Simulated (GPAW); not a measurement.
# STM contrast on 2H-MoTe2 monolayer

Wanted: filled- and empty-state images of 2H-MoTe2 monolayer, with its work function.

Program: GPAW 26.7.0. Level of theory: GPAW, PAW setups; layer in a repeated cell with vacuum, relaxation of atoms and in-plane cell, in the first sound run; inputs show where later runs differ. Results are calculated unless marked as measured.

## 1. Set-up

The cell holds 3 atoms: 2 Te and 1 Mo. Cell: a = 3.550 Å, b = 3.550 Å, c = 21.774 Å, α = 90.0°, β = 90.0°, γ = 120.0°. Vacuum lies along c.

## 2. Relaxation

Forces are removed first; all later runs use this geometry.

The input, run.py:

```python
import json
import numpy as np
from ase import Atoms
from ase.filters import FrechetCellFilter
from ase.optimize import BFGS
from gpaw import GPAW, PW

slab = Atoms(
    ['Te', 'Mo', 'Te'],
    positions=[
        [-0.00000, 2.04959, 9.00000],
        [0.00000, 0.00000, 10.88705],
        [-0.00000, 2.04959, 12.77410]],
    cell=[[3.55, 0.0, 0.0], [-1.775, 3.07439, 0.0], [0.0, 0.0, 21.7741]],
    pbc=[True, True, True])

slab.calc = GPAW(mode=PW(600), xc='PBE', kpts={'size': (9, 9, 1), 'gamma': True},
                 occupations={'name': 'fermi-dirac', 'width': 0.05}, nbands='160%',
                 convergence={'density': 1e-05}, maxiter=200,
                 symmetry={'tolerance': 1e-3}, txt='slab.txt')
result = {}
# The in-plane cell is free; stress needs a cell that repeats along all three vectors
path = []
opt = BFGS(FrechetCellFilter(slab, mask=[1, 1, 0, 0, 0, 1]), maxstep=0.2)
opt.attach(lambda: path.append((slab.get_potential_energy(), slab.positions.tolist(), slab.get_forces().tolist())))
result['relaxed'] = bool(opt.run(fmax=0.02, steps=45))
result['path'] = path
result['cell'] = slab.cell.tolist()
print('in-plane lattice', slab.cell.cellpar().round(4)[[0, 1, 5]])
energy = slab.get_potential_energy()
fermi = slab.calc.get_fermi_level()
v = slab.calc.get_electrostatic_potential().mean((0, 1)) - fermi
n = slab.calc.get_pseudo_density().mean((0, 1))
L = slab.cell[2, 2]
z = np.arange(len(v)) * L / len(v)
low, high = slab.positions[:, 2].min(), slab.positions[:, 2].max()
below, above = np.interp([low - 6.8, high + 6.8], z, v)
slopes = [np.interp(x, z, np.gradient(v, z)) for x in (low - 6.8, high + 6.8)]
eps = np.array([[slab.calc.get_eigenvalues(k, s) for k in range(len(slab.calc.get_ibz_k_points()))]
                for s in range(slab.calc.get_number_of_spins())]) - fermi
top, bottom = eps[eps < 0].max(), eps[eps > 0].min()
dipole = slab.get_dipole_moment()[2]
print(f'energy {energy:.4f} eV, Fermi level {fermi:.4f} eV, dipole {dipole:.5f} e A')
print(f'potential 6.8 A off the faces, from the Fermi level: lower {below:.4f} eV, upper {above:.4f} eV')
print(f'slope of the potential there: lower {slopes[0]:.5f}, upper {slopes[1]:.5f} eV/A')
print(f'nearest levels on the mesh: {top:.4f} and {bottom:.4f} eV')
print('magnetic moment', round(slab.get_magnetic_moment(), 3))
result.update(energy=energy, fermi=fermi, dipole=dipole, below=below, above=above, slopes=slopes, edges=[top, bottom],
              z=z.tolist(), v=v.tolist(), n=n.tolist(), positions=slab.positions.tolist(),
              forces=slab.get_forces(apply_constraint=False).tolist(), moments=slab.get_magnetic_moments().tolist())
json.dump(result, open('result.json', 'w'))
```

Command:

```bash
$ OMP_NUM_THREADS=1 OPENBLAS_NUM_THREADS=1 python run.py
```

Log:

```text
Step          Energy          fmax
BFGS:    0      -18.440344        0.979997
BFGS:    1      -18.470128        0.799364
BFGS:    2      -18.518875        0.216512
BFGS:    3      -18.520304        0.141659
BFGS:    4      -18.521476        0.094311
BFGS:    5      -18.523861        0.081099
BFGS:    6      -18.524450        0.032850
BFGS:    7      -18.524531        0.004726
in-plane lattice [  3.5469   3.5469 120.    ]
energy -18.5245 eV, Fermi level -0.2843 eV, dipole -0.00061 e A
potential 6.8 A off the faces, from the Fermi level: lower 4.3482 eV, upper 4.3482 eV
slope of the potential there: lower 0.00009, upper -0.00009 eV/A
nearest levels on the mesh: -0.5408 and 0.5380 eV
magnetic moment 0.0
```

It took 3.8 min on 1 thread of Arm Neoverse V2, shared host; peak memory 0.4 GiB.

This step gave:

| Property | Result |
| --- | --- |
| dipole along the normal | -6.13e-4 e·Å |
| levels nearest the Fermi level on the mesh | -0.5408, 0.5380 eV from the Fermi level |

Table of electrostatic potential energy of an electron (without an applied field's), less the Fermi level, planar mean by z:

```tsv
z (Å)	electrostatic potential energy of an electron (without an applied field's), less the Fermi level, planar mean (eV)
0	4.35
1	4.35
2	4.35
3	4.35
4	4.35
5	4.35
6	4.34
7	4.15
8	1.16
9	-20.4
10	-4.62
11	-16.9
12	-6.40
13	-15.4
14	2.63
15	4.24
16	4.34
17	4.35
18	4.35
19	4.35
20	4.35
21	4.35
```

The pseudo valence density, planar mean oscillates, so the rows of the table below give means over windows of 1 Å about each position, cut where the curve ends. Its maxima inside the range that stand out by 2 % of the span (Å: e/Å³): 8.5: 0.296, 11.0: 1.26, 13.2: 0.296. Its minima: 9.1: 0.105, 12.7: 0.105.

Table of pseudo valence density, planar mean by z; means over each step:

```tsv
z (Å)	pseudo valence density, planar mean (e/Å³)
5	4.8e-5
6	7.4e-4
7	0.0118
8	0.142
9	0.214
10	0.421
11	0.942
12	0.347
13	0.211
14	0.0900
15	0.00639
16	3.9e-4
17	2.6e-5
```

The relaxation lowered the energy of the cell by 0.0842 eV (energies extrapolated to zero smearing; the optimiser's log prints free energies). The largest force left on a free atom is 0.0039 eV/Å.

## 3. Plane waves, PBE

The work function is the vacuum plateau of the electrostatic potential less the Fermi level; a dipole layer lets the two faces have plateaus of their own.

This step: GPAW, PAW setups; slab in vacuum (GPAW 26.7.0).

The cell differs from the one that the last finished run ended in (c 21.774 → 21.612 Å).

The input, run.py:

```python
import json
import numpy as np
from ase import Atoms
from ase.dft.stm import STM
from gpaw import GPAW, PW

slab = Atoms(
    ['Te', 'Mo', 'Te'],
    positions=[
        [-0.00000, 2.04778, 9.00000],
        [0.00000, 0.00000, 10.80584],
        [-0.00000, 2.04778, 12.61167]],
    cell=[[3.54686, -0.0, 0.0], [-1.77343, 3.07167, 0.0], [0.0, 0.0, 21.6117]],
    pbc=[True, True, False])

slab.calc = GPAW(mode=PW(400), xc='PBE', kpts={'size': (9, 9, 1), 'gamma': True},
                 occupations={'name': 'fermi-dirac', 'width': 0.05}, nbands='160%',
                 convergence={'density': 1e-05}, maxiter=200,
                 poissonsolver={'dipolelayer': 'xy'},
                 symmetry={'tolerance': 1e-3}, txt='slab.txt')
result = {}
energy = slab.get_potential_energy()
fermi = slab.calc.get_fermi_level()
v = slab.calc.get_electrostatic_potential().mean((0, 1)) - fermi
n = slab.calc.get_pseudo_density().mean((0, 1))
L = slab.cell[2, 2]
z = np.arange(len(v)) * L / len(v)
low, high = slab.positions[:, 2].min(), slab.positions[:, 2].max()
below, above = np.interp([low - 6.8, high + 6.8], z, v)
slopes = [np.interp(x, z, np.gradient(v, z)) for x in (low - 6.8, high + 6.8)]
eps = np.array([[slab.calc.get_eigenvalues(k, s) for k in range(len(slab.calc.get_ibz_k_points()))]
                for s in range(slab.calc.get_number_of_spins())]) - fermi
top, bottom = eps[eps < 0].max(), eps[eps > 0].min()
dipole = slab.get_dipole_moment()[2]
print(f'energy {energy:.4f} eV, Fermi level {fermi:.4f} eV, dipole {dipole:.5f} e A')
print(f'potential 6.8 A off the faces, from the Fermi level: lower {below:.4f} eV, upper {above:.4f} eV')
print(f'slope of the potential there: lower {slopes[0]:.5f}, upper {slopes[1]:.5f} eV/A')
print(f'nearest levels on the mesh: {top:.4f} and {bottom:.4f} eV')
print('magnetic moment', round(slab.get_magnetic_moment(), 3))
result.update(energy=energy, fermi=fermi, dipole=dipole, below=below, above=above, slopes=slopes, edges=[top, bottom],
              z=z.tolist(), v=v.tolist(), n=n.tolist(), positions=slab.positions.tolist(),
              forces=slab.get_forces(apply_constraint=False).tolist(), moments=slab.get_magnetic_moments().tolist())

# Images need the states of the whole zone, up to time reversal
slab.calc = slab.calc.fixed_density(symmetry={'point_group': False}, txt='states.txt', nbands='280%',
                                    convergence={'bands': 'CBM+2.3'})
stm = STM(slab)
result['stm'] = []
for bias in [-1.5, 2.0]:
    height = high + 3.0
    current = stm.get_averaged_current(bias, height)
    x, y, h = stm.scan(bias, current)
    i, f = divmod(height / L * stm.ldos.shape[2], 1)
    I = abs((1 - f) * stm.ldos[:, :, int(i)] + f * stm.ldos[:, :, int(i) + 1])
    print(f'bias {bias} V: mean current at 3.0 A {current:.4e}, corrugation {np.ptp(h):.4f} A')
    result['stm'].append(dict(bias=bias, current=current, h=(h - high).tolist(), I=I.tolist()))
json.dump(result, open('result.json', 'w'))
```

Log:

```text
energy -18.4758 eV, Fermi level -0.2528 eV, dipole -0.00094 e A
potential 6.8 A off the faces, from the Fermi level: lower 4.3451 eV, upper 4.3506 eV
slope of the potential there: lower 0.00008, upper -0.00008 eV/A
nearest levels on the mesh: -0.5407 and 0.5379 eV
magnetic moment 0.0
bias -1.5 V: mean current at 3.0 A 1.1529e-04, corrugation 0.4749 A
bias 2.0 V: mean current at 3.0 A 4.1305e-04, corrugation 0.1091 A
```

The job ended after 91 s (1 thread; peak memory 0.37 GiB).

This step gave:

* dipole along the normal: -9.38e-4 e·Å
* levels nearest the Fermi level on the mesh: -0.5407, 0.5379 eV from the Fermi level
* upper work function: 4.351 eV
* lower work function: 4.345 eV
* corrugation -1.5: 0.4749 Å
* corrugation 2: 0.1091 Å
* upper ionisation energy: 4.891 eV

Table of electrostatic potential energy of an electron (without an applied field's), less the Fermi level, planar mean by z:

```tsv
z (Å)	electrostatic potential energy of an electron (without an applied field's), less the Fermi level, planar mean (eV)
0	4.35
1	4.34
2	4.35
3	4.35
4	4.35
5	4.34
6	4.33
7	4.09
8	0.380
9	-20.8
10	-4.83
11	-15.7
12	-7.80
13	-12.9
14	2.97
15	4.27
16	4.35
17	4.35
18	4.35
19	4.35
20	4.35
21	4.35
```

The pseudo valence density, planar mean oscillates, so the rows of the table below give means over windows of 1 Å about each position, cut where the curve ends. Its maxima inside the range that stand out by 2 % of the span (Å: e/Å³): 8.4: 0.293, 10.8: 1.31, 13.2: 0.293. Its minima: 9.1: 0.124, 12.5: 0.124.

Pseudo valence density, planar mean against z; means over each step:

```tsv
z (Å)	pseudo valence density, planar mean (e/Å³)
5	6.2e-5
6	9.3e-4
7	0.0154
8	0.160
9	0.219
10	0.466
11	0.902
12	0.328
13	0.213
14	0.0759
15	0.00510
16	3.3e-4
17	2.2e-5
```

Tip height over the top atom over a1 and a2. Sample bias -1.5 V, constant current at the mean current 3.0 Å over the top atom.

Values in Å, 12 rows by 16 columns, each cell a mean:
```
2.75 2.81 2.88 2.95 3.01 3.06 3.09 3.10 3.10 3.08 3.05 2.99 2.93 2.86 2.79 2.74
2.83 2.89 2.96 3.03 3.08 3.12 3.13 3.14 3.13 3.10 3.06 3.00 2.93 2.86 2.80 2.78
2.92 2.99 3.06 3.11 3.14 3.16 3.16 3.16 3.14 3.11 3.06 2.99 2.92 2.87 2.85 2.87
2.99 3.05 3.10 3.14 3.16 3.18 3.18 3.16 3.13 3.10 3.04 2.97 2.92 2.89 2.89 2.92
3.04 3.09 3.13 3.15 3.17 3.17 3.16 3.14 3.10 3.06 3.00 2.94 2.91 2.91 2.93 2.97
3.05 3.10 3.12 3.14 3.15 3.14 3.13 3.10 3.06 3.01 2.95 2.92 2.91 2.91 2.94 3.00
3.04 3.08 3.10 3.10 3.10 3.09 3.07 3.03 2.98 2.94 2.91 2.90 2.90 2.92 2.95 3.00
3.01 3.03 3.04 3.05 3.04 3.02 2.99 2.96 2.93 2.91 2.90 2.89 2.90 2.92 2.94 2.97
2.93 2.94 2.94 2.94 2.93 2.93 2.92 2.91 2.90 2.90 2.90 2.90 2.90 2.91 2.92 2.92
2.86 2.86 2.86 2.87 2.88 2.89 2.90 2.91 2.92 2.92 2.92 2.91 2.91 2.90 2.88 2.87
2.76 2.76 2.78 2.82 2.86 2.90 2.93 2.96 2.97 2.97 2.96 2.94 2.91 2.88 2.83 2.79
2.72 2.74 2.79 2.85 2.91 2.96 3.00 3.03 3.04 3.03 3.01 2.97 2.92 2.86 2.80 2.74
```
Columns: a1 from 0 to 0.944; rows upwards: a2 from 0 to 0.944.

Local density of states summed over the bias window over a1 and a2. Sample bias -1.5 V, constant height 3.0 Å over the top atom.

Values in units of 1e-4 arbitrary, 12 rows by 16 columns, each cell a mean:
```
0.7 0.8 0.9 1.0 1.2 1.3 1.4 1.5 1.5 1.4 1.3 1.1 1.0 0.9 0.8 0.7
0.8 0.9 1.1 1.2 1.4 1.6 1.7 1.7 1.6 1.5 1.3 1.2 1.0 0.9 0.8 0.8
1.0 1.1 1.3 1.5 1.7 1.8 1.9 1.8 1.7 1.5 1.3 1.1 1.0 0.9 0.8 0.9
1.1 1.3 1.5 1.7 1.8 1.9 1.9 1.8 1.7 1.5 1.3 1.1 1.0 0.9 0.9 1.0
1.3 1.4 1.6 1.8 1.9 1.9 1.8 1.7 1.5 1.3 1.2 1.0 1.0 0.9 1.0 1.1
1.3 1.5 1.6 1.7 1.7 1.7 1.6 1.5 1.3 1.2 1.1 1.0 0.9 1.0 1.0 1.1
1.3 1.4 1.5 1.5 1.5 1.4 1.4 1.2 1.1 1.0 1.0 0.9 0.9 1.0 1.0 1.1
1.2 1.2 1.3 1.3 1.3 1.2 1.1 1.1 1.0 0.9 0.9 0.9 0.9 1.0 1.0 1.1
1.0 1.0 1.0 1.0 1.0 1.0 1.0 1.0 0.9 0.9 0.9 0.9 0.9 0.9 1.0 1.0
0.9 0.9 0.9 0.9 0.9 0.9 0.9 1.0 1.0 1.0 1.0 1.0 0.9 0.9 0.9 0.9
0.7 0.7 0.8 0.8 0.9 0.9 1.0 1.1 1.1 1.1 1.1 1.0 1.0 0.9 0.8 0.8
0.7 0.7 0.8 0.9 1.0 1.1 1.2 1.2 1.3 1.2 1.2 1.1 1.0 0.9 0.8 0.7
```
Columns: a1 from 0 to 0.944; rows upwards: a2 from 0 to 0.944.

Tip height over the top atom over a1 and a2. Sample bias 2 V, constant current at the mean current 3.0 Å over the top atom.

Ten even steps from '0' (2.94 Å) to '9' (3.05 Å):
```
001234555555432100
012234444444322100
122333333333322111
333332222233333333
444322112234444444
554321112345556565
654321123456677776
654322234567788877
654322345678888887
654333456789999987
654334567899999987
543334567899999876
432234578899998875
322234678899988764
111134578899887543
000134677888776431
000134567777654310
000134566666543100
```
Columns: a1 from 0 to 0.944; rows upwards: a2 from 0 to 0.944.

Local density of states summed over the bias window over a1 and a2. Sample bias 2 V, constant height 3.0 Å over the top atom.

Values in units of 1e-4 arbitrary, 12 rows by 16 columns, each cell a mean:
```
3.8 3.9 3.9 4.0 4.0 4.1 4.1 4.1 4.1 4.1 4.1 4.0 4.0 3.9 3.8 3.8
3.9 3.9 4.0 4.0 4.0 4.0 4.0 4.0 4.0 4.0 4.0 4.0 4.0 3.9 3.9 3.9
4.0 4.0 4.0 4.0 4.0 3.9 3.9 3.9 4.0 4.0 4.0 4.0 4.0 4.0 4.0 4.0
4.1 4.1 4.0 4.0 3.9 3.9 3.9 3.9 4.0 4.1 4.1 4.2 4.2 4.2 4.2 4.2
4.2 4.1 4.1 4.0 3.9 3.9 3.9 4.0 4.1 4.2 4.3 4.3 4.3 4.3 4.3 4.3
4.2 4.2 4.1 4.0 4.0 4.0 4.0 4.1 4.2 4.3 4.4 4.4 4.4 4.4 4.4 4.3
4.2 4.1 4.1 4.0 4.0 4.1 4.2 4.3 4.4 4.4 4.5 4.5 4.5 4.5 4.4 4.3
4.2 4.1 4.0 4.0 4.0 4.1 4.2 4.3 4.4 4.5 4.5 4.5 4.5 4.5 4.4 4.3
4.1 4.0 4.0 4.0 4.1 4.2 4.3 4.4 4.4 4.5 4.5 4.5 4.4 4.4 4.3 4.2
3.9 3.9 3.9 4.0 4.0 4.2 4.3 4.4 4.4 4.5 4.5 4.4 4.3 4.3 4.1 4.0
3.8 3.8 3.9 3.9 4.0 4.2 4.3 4.3 4.4 4.4 4.4 4.3 4.2 4.1 4.0 3.9
3.8 3.8 3.9 3.9 4.1 4.2 4.2 4.3 4.3 4.3 4.2 4.2 4.1 4.0 3.9 3.8
```
Columns: a1 from 0 to 0.944; rows upwards: a2 from 0 to 0.944.

The layer is gapped, so the Fermi level lies somewhere inside the gap, set by smearing and numerics, and these work functions are no property of the material; the band edges below the vacuum level are. The potential is flat to 7.6e-5 eV/Å where it is read, so the vacuum is wide enough.

## 4. A changed run

One more run, with changed settings.

Changes to run.py since step 3:

```diff
@@ -3,4 +3,4 @@
 from ase import Atoms
-from ase.dft.stm import STM
 from gpaw import GPAW, PW
+from gpaw.external import ConstantElectricField
 
@@ -13,3 +13,3 @@
     cell=[[3.54686, -0.0, 0.0], [-1.77343, 3.07167, 0.0], [0.0, 0.0, 21.6117]],
-    pbc=[True, True, False])
+    pbc=[True, True, True])
 
@@ -17,4 +17,4 @@
                  occupations={'name': 'fermi-dirac', 'width': 0.05}, nbands='160%',
-                 convergence={'density': 1e-05}, maxiter=200,
-                 poissonsolver={'dipolelayer': 'xy'},
+                 convergence={'density': 1e-05}, maxiter=50,
+                 external=ConstantElectricField(0.1, [0, 0, 1]),
                  symmetry={'tolerance': 1e-3}, txt='slab.txt')
@@ -42,16 +42,2 @@
               forces=slab.get_forces(apply_constraint=False).tolist(), moments=slab.get_magnetic_moments().tolist())
-
-# Images need the states of the whole zone, up to time reversal
-slab.calc = slab.calc.fixed_density(symmetry={'point_group': False}, txt='states.txt', nbands='280%',
-                                    convergence={'bands': 'CBM+2.3'})
-stm = STM(slab)
-result['stm'] = []
-for bias in [-1.5, 2.0]:
-    height = high + 3.0
-    current = stm.get_averaged_current(bias, height)
-    x, y, h = stm.scan(bias, current)
-    i, f = divmod(height / L * stm.ldos.shape[2], 1)
-    I = abs((1 - f) * stm.ldos[:, :, int(i)] + f * stm.ldos[:, :, int(i) + 1])
-    print(f'bias {bias} V: mean current at 3.0 A {current:.4e}, corrugation {np.ptp(h):.4f} A')
-    result['stm'].append(dict(bias=bias, current=current, h=(h - high).tolist(), I=I.tolist()))
 json.dump(result, open('result.json', 'w'))
```

Log:

```text
energy -18.4785 eV, Fermi level -0.2541 eV, dipole 0.05343 e A
potential 6.8 A off the faces, from the Fermi level: lower 4.4401 eV, upper 4.2594 eV
slope of the potential there: lower 0.04114, upper 0.04098 eV/A
nearest levels on the mesh: -0.5407 and 0.5379 eV
magnetic moment 0.0
```

The job ended after 70 s (1 thread; peak memory 0.28 GiB).

The run finished. A setting was moved off its sound value on purpose, so it serves as a test and not as the result.

The fault put into the input: a field without a dipole layer in a repeating cell (field = 0.1, dipole = false and pbc_z = true).

The two runs compared:

```tsv
quantity	this run	sound run	difference
dipole along the normal (e·Å)	0.053430	-9.381e-4	0.0544
```

The two runs differ clearly in the dipole along the normal: 0.0534 e·Å against -9.4e-4 e·Å.

## 5. Results

| Quantity | Value |
| --- | --- |
| work function, upper and lower face (Fermi level placed in the gap by the smearing) | 4.351 and 4.345 eV |
| ionisation energy from the upper face (highest filled level on the mesh) | 4.89 eV |
| electron affinity from the upper face (lowest empty Kohn-Sham level on the mesh) | 3.81 eV |
| dipole along the normal | -9.4e-4 e Å, near the numerical noise |
| corrugation at -1.5 V | 0.475 Å |
| corrugation at 2 V | 0.109 Å |

What this shows: The corrugation at constant current is largest at -1.5 V, where the tip height varies by 0.47 Å over the cell. Negative sample bias images filled states, positive bias empty ones. The levels nearest the Fermi level on the mesh lie 1.08 eV apart, so the slab is gapped there: the smearing puts the Fermi level inside the gap, and from either face the ionisation energy is the work function plus 0.54 eV. Both are Kohn-Sham levels on the mesh, and semilocal gaps are too small, so the affinity tends to come out too large and the ionisation energy too small. The images are of Tersoff-Hamann type: an s-wave tip, no tip-sample forces, heights closer than in a microscope. With elements this heavy, spin-orbit coupling can move band edges by tenths of an eV. Biases count from a Fermi level whose place in the gap is arbitrary, so only their reach past the band edges has a meaning. The small printed dipole stands for a step of 16 meV from the lower to the upper face, and the probes find 5.5 meV; values this small are near the numerical noise of both. The layer's cell and atoms come from the relaxation; spin-orbit coupling and temperature are left out.

[Logs are printed without paths, hosts, clocks, repeated set-up lines and the standing remarks that a program may print on its own settings, such as how far it seeks lower states.]

[Hosts, paths, dates, database ids (printed as entryN), source tags and the programs' standing remarks are cut or masked in the printed files.]
